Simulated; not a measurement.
# Gate voltage at the highest density: 2H-MoTe2 monolayer

A layer charged from two gates alike needs a voltage that grows with the carrier density; the slope is e over the total capacitance.

**Method.** Plane waves with PAW datasets (the program's set soft_2), PBE-D3(BJ); isolated slab, charged sheets 5 Å from the outer atoms behind model barriers, atoms held, Fermi-Dirac smearing of 0.02585 eV. The voltage is that of the gates (their mean) against the layer's Fermi level, from the uncharged case, which has a gap of 1.19 eV.

```tsv
run	added electrons (10¹³ per cm²)	gate voltage (V)
run 1	1.00	0.90
run 2	3.00	1.58
run 3	6.00	2.56
run 4	10.00	?
```

Q: Estimate the withheld value from the rows shown.

A least-squares line through the 3 rows shown has slope 0.3316 and intercept 0.5747; no row lies more than 0.01 V off it. The capacitance is 1.602/0.3316 = 4.83 µF/cm², against 3.54 µF/cm² for plates 5 Å apart in vacuum on both sides; it is the larger, as where the added charge has its centre outside the outer atoms (not examined here). The intercept is mostly the shift of the Fermi level from inside the gap to the band edge. At 10.00 it gives 0.3316 × 10.00 + 0.5747 = 3.89 V, beyond the rows fitted. Rounding and scatter of the rows alone allow about ±0.028 V there.

The run itself gives 3.84 V: a miss of −0.05 V, or 1.3 % of the value. The capacitance rises a little towards the highest density.

Caveats: The gates are model sheets, not atoms, and low densities sample few k-points. Spin-orbit coupling is left out, which changes the bands of elements this heavy.

Measured cost of this study's runs, whether or not they are used above (PBE-D3(BJ), Te2Mo, 3 atoms, cutoff 420 eV), all on 8 threads of Arm Neoverse N1, shared host:

| run | charge | k-mesh | wall time |
| --- | --- | --- | --- |
| cell relaxation | 0 | 12×12×1 | 33 s |
| SCF, bands and DOS | 0 | 48×48×1 | 88 s |
| SCF | -0.010632 | 48×48×1 | 88 s |
| SCF | -0.031898 | 48×48×1 | 84 s |
| SCF | -0.063796 | 48×48×1 | 82 s |
| SCF | -0.106328 | 48×48×1 | 83 s |
| SCF | +0.010632 | 48×48×1 | 84 s |
| SCF | +0.031898 | 48×48×1 | 85 s |
| SCF, bands and DOS | +0.063796 | 48×48×1 | 93 s |
| SCF, bands and DOS | +0.106328 | 48×48×1 | 96 s |

[Logs are printed without paths, hosts, clocks, repeated set-up lines and the standing remarks that a program may print on its own settings, such as how far it seeks lower states.]
